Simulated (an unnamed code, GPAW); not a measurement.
# Ballistic transport through propane-1,3-dithiol between two Pd chains, from relaxation to T(E)

Aim: the conductance of propane-1,3-dithiol between two Pd chains after relaxation, and whether geometry, basis or functional moves it most.

Method: unnamed-code plane waves; relaxation of the junction with the lead ends held; PAW set soft_1, in the first sound run; inputs show where later runs differ, in GPAW 26.7.0 and the unnamed code.

This is a report of a sequence of runs, with most program output left out.

**1. Starting point**

The cell holds 27 atoms: 16 Pd, 2 S, 6 H and 3 C. Its edges and angles: a = 11.994 Å, b = 12.485 Å, c = 43.436 Å, α = 90.0°, β = 90.0°, γ = 90.0°. Regions: left lead, 8 atoms (8 Pd); channel, 11 atoms (2 S, 6 H and 3 C); right lead, 8 atoms (8 Pd). Vacuum lies along a and b. The structure is stacked along c, and the current runs across the ab planes.

**2. Relaxation**

Transmission follows bond lengths closely, so the atoms between the held lead ends are relaxed first, from a slightly shaken start that lets symmetry break.

Input file input.yaml:

```yaml
crystal:
  lattice:
    - [11.9941548087, 0.0, 0.0]
    - [0.0, 12.4852869061, 0.0]
    - [0.0, 0.0, 43.4359185069]
  atoms:
    - { symbol: Pd, position: [0.5, 0.5, 0.0287780262] }
    - { symbol: Pd, position: [0.5, 0.5, 0.0863340785] }
    - { symbol: Pd, position: [0.5, 0.5, 0.1438901309] }
    - { symbol: Pd, position: [0.5, 0.5, 0.2014461833] }
    - { symbol: Pd, position: [0.5, 0.5, 0.2590022356] }
    - { symbol: Pd, position: [0.5, 0.5, 0.316558288] }
    - { symbol: Pd, position: [0.503137649, 0.5018667621, 0.3747807573] }
    - { symbol: Pd, position: [0.4972932356, 0.5020832938, 0.4315542487] }
[... 15 atom lines left out ...]
    - { symbol: Pd, position: [0.5, 0.5, 0.7985538167] }
    - { symbol: Pd, position: [0.5, 0.5, 0.8561098691] }
    - { symbol: Pd, position: [0.5, 0.5, 0.9136659215] }
    - { symbol: Pd, position: [0.5, 0.5, 0.9712219738] }
kpoints:
  mp_grid: { grid: [1, 1, 2] }
hamiltonian:
  xc: pbe
  pseudopotentials: { kind: paw, paw: { folder: soft_1 } }
scf:
  occupations: { method: fermi_dirac, width: 0.1 }
relax:
  f_tol: 0.03
  max_steps: 80
  constraints: [{ sites: [0, 1, 2, 3, 4, 5, 21, 22, 23, 24, 25, 26] }]
```

The run is started by

```
dft run input.yaml --threads 4 --pin off --max-ram 8192MiB --backend cpu --events-out ev --progress --plain --runs-dir out
```

Wall time 21 min (4 threads of Arm Neoverse V2, shared host); peak memory 6.8 GiB; 80 min of CPU time.

The steps of the relaxation (22 of 30):

```csv
step,energy less that of the first step (eV),largest force component (eV/Å)
1,0.0000,4.0738
2,-0.7639,1.0421
4,-1.1079,0.2310
5,-1.2459,0.2145
7,-1.5467,0.1752
8,-1.6620,0.1322
9,-1.7893,0.1744
11,-1.9016,1.2873
12,-2.0827,0.1925
13,-2.1500,0.2075
15,-2.2643,0.1258
16,-2.3293,0.1416
18,-2.4820,0.1288
19,-2.5467,0.1624
20,-2.5875,0.1532
22,-2.6381,0.1590
23,-2.6524,0.1808
24,-2.6728,0.0666
26,-2.6891,0.0931
27,-2.6916,0.0934
29,-2.6938,0.0219
30,-2.6938,0.0219
```

The atoms that moved most (Å):

```
atom      dx     dy      dz  length
 H10  -2.434  2.241  -1.339   3.569
 H18  -2.426  2.320  -1.209   3.568
 H11  -1.532  2.459  -1.277   3.166
 C16  -1.963  2.140  -1.181   3.135
 H17  -1.618  2.414  -1.124   3.116
 C12  -1.876  2.029  -1.273   3.042
 Pd8  -1.107  0.634  -2.733   3.016
 S19  -2.026  1.671  -1.245   2.906
```

The relaxed structure:

```cif
data_structure
_symmetry_space_group_name_H-M 'P 1'
_symmetry_Int_Tables_number 1
_cell_length_a 11.9942
_cell_length_b 12.4853
_cell_length_c 43.4359
_cell_angle_alpha 90.000
_cell_angle_beta 90.000
_cell_angle_gamma 90.000
_cell_volume 6504.55
loop_
_atom_site_label
_atom_site_type_symbol
_atom_site_fract_x
_atom_site_fract_y
_atom_site_fract_z
_atom_site_occupancy
Pd1 Pd 0.50000 0.50000 0.02878 1
Pd2 Pd 0.50000 0.50000 0.08633 1
Pd3 Pd 0.50000 0.50000 0.14389 1
Pd4 Pd 0.50000 0.50000 0.20145 1
Pd5 Pd 0.50000 0.50000 0.25900 1
Pd6 Pd 0.50000 0.50000 0.31656 1
Pd7 Pd 0.53769 0.39252 0.36707 1
Pd8 Pd 0.40497 0.55288 0.36863 1
S9 S 0.43300 0.43866 0.40853 1
H10 H 0.52286 0.58053 0.43894 1
H11 H 0.59650 0.45693 0.44157 1
C12 C 0.51354 0.49387 0.44203 1
H13 H 0.36776 0.50499 0.47142 1
C14 C 0.44990 0.46593 0.47183 1
H15 H 0.43423 0.37917 0.47254 1
C16 C 0.51226 0.49908 0.50153 1
H17 H 0.59227 0.45673 0.50347 1
H18 H 0.52876 0.58554 0.50187 1
S19 S 0.42458 0.46309 0.53516 1
Pd20 Pd 0.46772 0.54495 0.57848 1
Pd21 Pd 0.52065 0.44724 0.62774 1
Pd22 Pd 0.50000 0.50000 0.68344 1
Pd23 Pd 0.50000 0.50000 0.74100 1
Pd24 Pd 0.50000 0.50000 0.79855 1
Pd25 Pd 0.50000 0.50000 0.85611 1
Pd26 Pd 0.50000 0.50000 0.91367 1
Pd27 Pd 0.50000 0.50000 0.97122 1
```

This step gave:

```yaml
free_energy: -114183.0715 eV
smearing_term_ts: 1.572 eV
symmetry_operations: 1
```

The relaxation lowered the energy of the cell by 2.69 eV.

**3. Plane-wave reference (PBE)**

A plane-wave run comes first: its basis does not favour the atoms, so it serves as the reference for the orbital bases.

This step: unnamed-code plane waves; Landauer transmission by layers, zero bias; PAW set soft_1 (unnamed code).

Input file input.yaml:

```yaml
crystal:
  lattice:
    - [11.9941548087, 0.0, 0.0]
    - [0.0, 12.4852869061, 0.0]
    - [0.0, 0.0, 43.4359185069]
  atoms:
    - { symbol: Pd, position: [0.5, 0.5, 0.0287780262] }
    - { symbol: Pd, position: [0.5, 0.5, 0.0863340785] }
    - { symbol: Pd, position: [0.5, 0.5, 0.1438901309] }
    - { symbol: Pd, position: [0.5, 0.5, 0.2014461833] }
    - { symbol: Pd, position: [0.5, 0.5, 0.2590022356] }
    - { symbol: Pd, position: [0.5, 0.5, 0.316558288] }
    - { symbol: Pd, position: [0.5376860449, 0.3925173222, 0.3670677491] }
    - { symbol: Pd, position: [0.4049748889, 0.5528792474, 0.3686299865] }
[... 15 atom lines left out ...]
    - { symbol: Pd, position: [0.5, 0.5, 0.7985538167] }
    - { symbol: Pd, position: [0.5, 0.5, 0.8561098691] }
    - { symbol: Pd, position: [0.5, 0.5, 0.9136659215] }
    - { symbol: Pd, position: [0.5, 0.5, 0.9712219738] }
kpoints:
  mp_grid: { grid: [1, 1, 2] }
hamiltonian:
  xc: pbe
  pseudopotentials: { kind: paw, paw: { folder: soft_1 } }
scf:
  occupations: { method: fermi_dirac, width: 0.1 }
output:
  transmission:
    leads: [[0, 1]]
    e_range: [-2, 2]
    de: 0.025
    kmesh: [1, 1]
    reduced_basis: true
  write_potential: true
  write_density: true
  volumetric_format: npy
  elf: true
```

Elapsed: 3.7 min, on 4 threads; peak memory 6.7 GiB.

The run ended with an error after its SCF cycle had converged; no result of it is taken.

The program's message: “Error: transmission: the layers need 6.65 GiB and 6.21 GiB are left: raise the memory limit; a lower cutoff, a narrower range of energies or a smaller cross-section takes less, and so, most of all in …”

**4. GPAW, dzp**

The script solves lead and junction separately, takes H and S in the orbital basis, and joins semi-infinite leads through their self-energies; the dzp basis is the working standard.

This step: GPAW LCAO, PAW setups; Landauer transmission from Green's functions with principal layers (ASE), zero bias (GPAW 26.7.0).

Input file run.py:

```python
import json
import numpy as np
from ase import Atoms
from ase.transport.calculators import TransportCalculator
from gpaw import GPAW, FermiDirac
from gpaw.lcao.tools import get_lcao_hamiltonian
from scipy.linalg import eigh

# The junction with lead layers at both ends, along the third cell vector
device = Atoms(
    ['Pd', 'Pd', 'Pd', 'Pd', 'Pd', 'Pd', 'Pd', 'Pd', 'S', 'H', 'H', 'C', 'H', 'C', 'H', 'C', 'H', 'H', 'S', 'Pd', 'Pd', 'Pd', 'Pd', 'Pd', 'Pd', 'Pd', 'Pd'],
    positions=[
        [5.99708, 6.24264, 1.25000],
        [5.99708, 6.24264, 3.75000],
        [5.99708, 6.24264, 6.25000],
        [5.99708, 6.24264, 8.75000],
        [5.99708, 6.24264, 11.25000],
        [5.99708, 6.24264, 13.75000],
        [6.44909, 4.90069, 15.94392],
        [4.85733, 6.90286, 16.01178],
        [5.19349, 5.47678, 17.74506],
        [6.27129, 7.24814, 19.06558],
        [7.15454, 5.70488, 19.17983],
        [6.15943, 6.16610, 19.20001],
        [4.41093, 6.30496, 20.47652],
        [5.39621, 5.81732, 20.49455],
        [5.20827, 4.73410, 20.52536],
        [6.14413, 6.23119, 21.78451],
        [7.10374, 5.70246, 21.86867],
        [6.34207, 7.31060, 21.79934],
        [5.09244, 5.78178, 23.24526],
        [5.60992, 6.80385, 25.12663],
        [6.24474, 5.58396, 27.26630],
        [5.99708, 6.24264, 29.68592],
        [5.99708, 6.24264, 32.18592],
        [5.99708, 6.24264, 34.68592],
        [5.99708, 6.24264, 37.18592],
        [5.99708, 6.24264, 39.68592],
        [5.99708, 6.24264, 42.18592]],
    cell=[[11.99415, 0.0, 0.0], [0.0, 12.48529, 0.0], [0.0, 0.0, 43.43592]],
    pbc=True)

# One principal layer of the lead: the first 5 atoms of the device
lead = Atoms(
    ['Pd', 'Pd', 'Pd', 'Pd', 'Pd'],
    positions=[
        [5.99708, 6.24264, 1.25000],
        [5.99708, 6.24264, 3.75000],
        [5.99708, 6.24264, 6.25000],
        [5.99708, 6.24264, 8.75000],
        [5.99708, 6.24264, 11.25000]],
    cell=[[11.99415, 0.0, 0.0], [0.0, 12.48529, 0.0], [0.0, 0.0, 12.5]],
    pbc=True)

settings = dict(mode='lcao', basis='dzp', xc='PBE', h=0.2,
                occupations=FermiDirac(0.1), maxiter=250,
                mixer=dict(beta=0.1, nmaxold=8, weight=100.0),
                convergence=dict(density=0.0001))
energies = np.arange(-2, 2 + 1e-9, 0.025)
eta = 0.0001
n1, n2 = 1, 1
# k and -k transmit alike, so half of the mesh across the current serves
mesh = [(i, j) for i in range(n1) for j in range(n2) if (i, j) <= (-i % n1, -j % n2)]
weights = np.array([1 if (i, j) == (-i % n1, -j % n2) else 2 for i, j in mesh]) / (n1 * n2)


def ground_state(atoms, size, txt):
    atoms.calc = GPAW(kpts={'size': size, 'gamma': True}, symmetry={'tolerance': 1e-3}, txt=txt, **settings)
    atoms.get_potential_energy()
    return atoms.calc.get_fermi_level()


def blocks(atoms, fermi, points, nz, cells):
    """H - E_F S and S between cell 0 and the cells above it, at each point across the current."""
    kz = np.arange(nz) / nz
    calc = atoms.calc.fixed_density(kpts=[(*k, z) for k in points for z in kz], symmetry='off', txt=None)
    H, S = get_lcao_hamiltonian(calc)
    H = (H - fermi * S).reshape(len(H), len(points), nz, *S.shape[1:])
    S = S.reshape(H.shape[1:])
    phases = [np.exp(-2j * np.pi * kz * R) / nz for R in cells]
    return [(np.einsum('skzij,z->ksij', H, p), np.einsum('kzij,z->kij', S, p)) for p in phases]


def pair(a, b):
    return np.block([[a, b], [b.T.conj(), a]])


def count_channels(h, s, cells, nk=240):
    """Half the number of times that the lead's bands cross each energy, unfolded to its shortest repeat."""
    b = len(h) // cells
    bands = []
    for k in (np.arange(nk + 1) + 0.5) / nk:
        hk, sk = h[:b, :b].copy(), s[:b, :b].copy()
        for R in range(1, cells):
            phase, block = np.exp(2j * np.pi * k * R), slice(R * b, (R + 1) * b)
            hk += h[:b, block] * phase + (h[:b, block] * phase).T.conj()
            sk += s[:b, block] * phase + (s[:b, block] * phase).T.conj()
        w, u = eigh(sk)
        x = u[:, w > 1e-5] / w[w > 1e-5]**0.5  # drop near-dependent combinations
        bands.append(np.r_[eigh(x.T.conj() @ hk @ x, eigvals_only=True), [1e9] * (w <= 1e-5).sum()])
    below = np.array(bands)[:, :, None] < energies
    return (below[1:] != below[:-1]).sum((0, 1)) / 2


fermi_lead = ground_state(lead, (1, 1, 9), 'lead.txt')
fermi_device = ground_state(device, (1, 1, 2), 'device.txt')
T, channels, eigen, tail, misfit, shifts = [], [], [], 0.0, 0.0, []
for first in range(0, len(mesh), 152):
    points = [(i / n1, j / n2) for i, j in mesh[first:first + 152]]
    (H0k, S0k), (H1k, S1k), (H2k, _) = blocks(lead, fermi_lead, points, 5, range(3))
    [(Hk, Sk)] = blocks(device, fermi_device, points, 2, [0])
    tail = max(tail, abs(H2k).max())
    for H0, S0, H1, S1, H, S in zip(H0k, S0k, H1k, S1k, Hk, Sk):
        n = len(S0)
        # Shift the lead onto the potential of the device's first layer
        shift = ((H[:, 0, 0] - H0[:, 0, 0]) / S0[0, 0]).real.mean()
        shifts.append(shift)
        misfit = max(misfit, abs(H[:, :n, :n] - H0 - shift * S0).max())
        Tk, Ck, Ek = [], [], []
        for s in range(len(H)):
            t = s % len(H0)  # a lead without moments serves both spins
            h1, s1 = pair(H0[t] + shift * S0, H1[t] + shift * S1), pair(S0, S1)
            leads = dict(h1=h1, s1=s1, energies=energies, eta=eta, eta1=eta, eta2=eta)
            calc = TransportCalculator(h=H[s], s=S, eigenchannels=3, **leads)
            Tk.append(calc.get_transmission())
            Ek.append(np.sort(calc.eigenchannels_ne, axis=0)[::-1])
            Ck.append(count_channels(h1, s1, 10))
        T.append(Tk)
        channels.append(Ck)
        eigen.append(Ek)
T, channels = np.array(T), np.array(channels)
mean, open_channels = np.einsum('kse,k->se', T, weights), np.einsum('kse,k->se', channels, weights)

print(f'basis functions: device {len(S)}, principal layer {n}')
print(f'Fermi level: lead {fermi_lead:.4f} eV, device {fermi_device:.4f} eV; lead shifted by {np.mean(shifts):.4f} eV')
print(f'largest coupling past the next layer {tail:.2e} eV, largest misfit of the first layer {misfit:.3f} eV')
print('  E-E_F (eV)   ' + 'T (one spin)  channels')
for e, t, c in zip(energies, mean.T, open_channels.T):
    print(f'{e:10.3f}  ', *[f'{x:11.4e}' for x in t], *[f'{x:9.4f}' for x in c])

kT = 8.617333e-5 * 300
fine = np.linspace(energies[0], energies[-1], 4001)
both = np.exp(np.interp(fine, energies, np.log(np.maximum(mean.sum(0) * 2 / len(mean), 1e-30))))
fermi = lambda mu: 1 / (1 + np.exp(np.clip((fine - mu) / kT, -200, 200)))
slope = fermi(0) * (1 - fermi(0)) / kT
G = np.trapezoid(both * slope, fine) / 2
seebeck = -np.trapezoid(both * slope * fine, fine) / (2 * G * 300) * 1e6
print(f'conductance at 300 K: {G:.5g} G0 a cell; thermopower {seebeck:.4g} uV/K')
bias = [0.1, 0.2, 0.5, 1.0, 1.5, 2.0]
current = [38.74 * np.trapezoid(both * (fermi(V / 2) - fermi(-V / 2)), fine) for V in bias]
for V, I in zip(bias, current):
    print(f'current from the zero-bias T(E) at {V} V: {I:.5g} uA')
zero = abs(energies).argmin()
json.dump(dict(energies=energies.tolist(), T=mean.tolist(), channels=open_channels.tolist(), G=G, seebeck=seebeck,
               bias=bias, current=current, tail=tail, misfit=misfit, shift=np.mean(shifts), n_device=len(S), n_lead=n,
               fermi=[fermi_lead, fermi_device], energy=device.get_potential_energy(),
               moments=device.get_magnetic_moments().tolist(), mesh=mesh, weights=weights.tolist(),
               T_k=T[:, :, zero].tolist(), eigen=np.array(eigen[0]).tolist()), open('result.json', 'w'))
```

The run is started by

```
OMP_NUM_THREADS=1 OPENBLAS_NUM_THREADS=1 python run.py
```

This step gave:

```
conductance                                    : 0.1068 G₀
largest coupling past the next principal layer : 1.07e-4 eV
largest misfit of the first principal layer    : 0.1843 eV
shift that aligns the lead                     : -0.001498 eV
basis functions of the junction                : 527
basis functions of a principal layer           : 135
transmission at the Fermi level (one spin)     : 0.1055
```

One spin. Table of transmission, zone mean by energy, zero at the Fermi level:

| energy (eV) | transmission, zone mean |
| --- | --- |
| -2.000 | 0.0374 |
| -1.800 | 0.0373 |
| -1.600 | 0.114 |
| -1.525 | 0.227 |
| -1.400 | 0.0821 |
| -1.200 | 0.0489 |
| -1.025 | 0.0934 |
| -1.000 | 0.0898 |
| -0.800 | 0.0615 |
| -0.600 | 0.0169 |
| -0.400 | 0.0552 |
| -0.200 | 0.109 |
| -0.125 | 0.118 |
| 0.000 | 0.105 |
| 0.200 | 0.0795 |
| 0.400 | 0.0692 |
| 0.600 | 0.0568 |
| 0.800 | 0.0448 |
| 1.000 | 0.0356 |
| 1.200 | 0.0290 |
| 1.400 | 0.0242 |
| 1.600 | 0.0205 |
| 1.800 | 0.0175 |
| 2.000 | 0.0151 |

Not self-consistent under bias; the bias window is split evenly. Current through one cell, from the zero-bias transmission against bias:

```
bias (V)  current through one cell, from the zero-bias transmission (μA)
   0.100                                                           0.830
   0.200                                                            1.66
   0.500                                                            3.92
   1.000                                                            6.51
   1.500                                                            7.99
   2.000                                                            10.2
```

Transmission of the three most open eigenchannels against energy, zero at the Fermi level:

```csv
energy (eV),channel 1,channel 2,channel 3
-2.000,0.0373,9.2e-5,2.4e-5
-1.900,0.0377,1.1e-4,2.1e-5
-1.800,0.0372,1.1e-4,1.3e-5
-1.700,0.0496,9.2e-5,1.6e-6
-1.600,0.113,8.2e-5,3.6e-5
-1.500,0.220,9.1e-5,1.7e-5
-1.400,0.0821,1.1e-5,1.6e-8
-1.300,0.0456,1.2e-4,3.2e-5
-1.200,0.0482,6.2e-4,9.4e-5
-1.100,0.0607,0.00321,9.8e-5
-1.000,0.0863,0.00314,3.9e-4
-0.900,0.0749,0.00165,7.2e-4
-0.800,0.0552,0.00567,6.6e-4
-0.700,0.0120,0.00439,5.1e-4
-0.600,0.0125,0.00401,3.4e-4
-0.500,0.0279,0.00326,2.2e-4
-0.400,0.0486,0.00575,8.8e-4
-0.300,0.0815,0.00294,6.0e-4
-0.200,0.0976,0.0112,2.4e-4
-0.100,0.0676,0.0469,1.2e-4
0.000,0.0907,0.0147,6.0e-5
0.100,0.111,0.00431,1.4e-5
0.200,0.0795,3.5e-11,0
0.300,0.0747,3.4e-11,0
0.400,0.0692,3.3e-11,0
0.500,0.0632,3.1e-11,0
0.600,0.0568,3.0e-11,0
0.700,0.0506,2.8e-11,0
0.800,0.0448,2.6e-11,0
0.900,0.0398,2.4e-11,0
1.000,0.0356,2.2e-11,0
1.100,0.0320,1.9e-11,0
1.200,0.0290,1.7e-11,0
1.300,0.0264,1.4e-11,0
1.400,0.0242,1.2e-11,0
1.500,0.0222,9.1e-12,0
1.600,0.0205,6.5e-12,0
1.700,0.0189,4.1e-12,0
1.800,0.0175,2.0e-12,0
1.900,0.0163,0,0
2.000,0.0151,0,0
```

Couplings past the next layer reach 1.1e-4 eV, small enough to drop; the matrix elements of the cell's first layer differ from the bulk lead's by up to 0.18 eV. That layer keeps its own values in the calculation, and only beyond it is the lead taken as perfect. The Fermi levels of lead and junction count from different zeros of potential, one for each periodic cell; with both set to zero, the small remaining shift is what aligns them. By hand: G = 0.1068 × 77.48 μS = 8.27 μS, a resistance of 121 kΩ; at 0.1 V a linear junction would pass 0.827 μA, and the integral over the bias window gives 0.830 μA.

[end of part 1 of 3]

[Logs are printed without paths, hosts, clocks, repeated set-up lines and the standing remarks that a program may print on its own settings, such as how far it seeks lower states.]

[Hosts, paths, dates, database ids (printed as entryN), source tags and the programs' standing remarks are cut or masked in the printed files.]
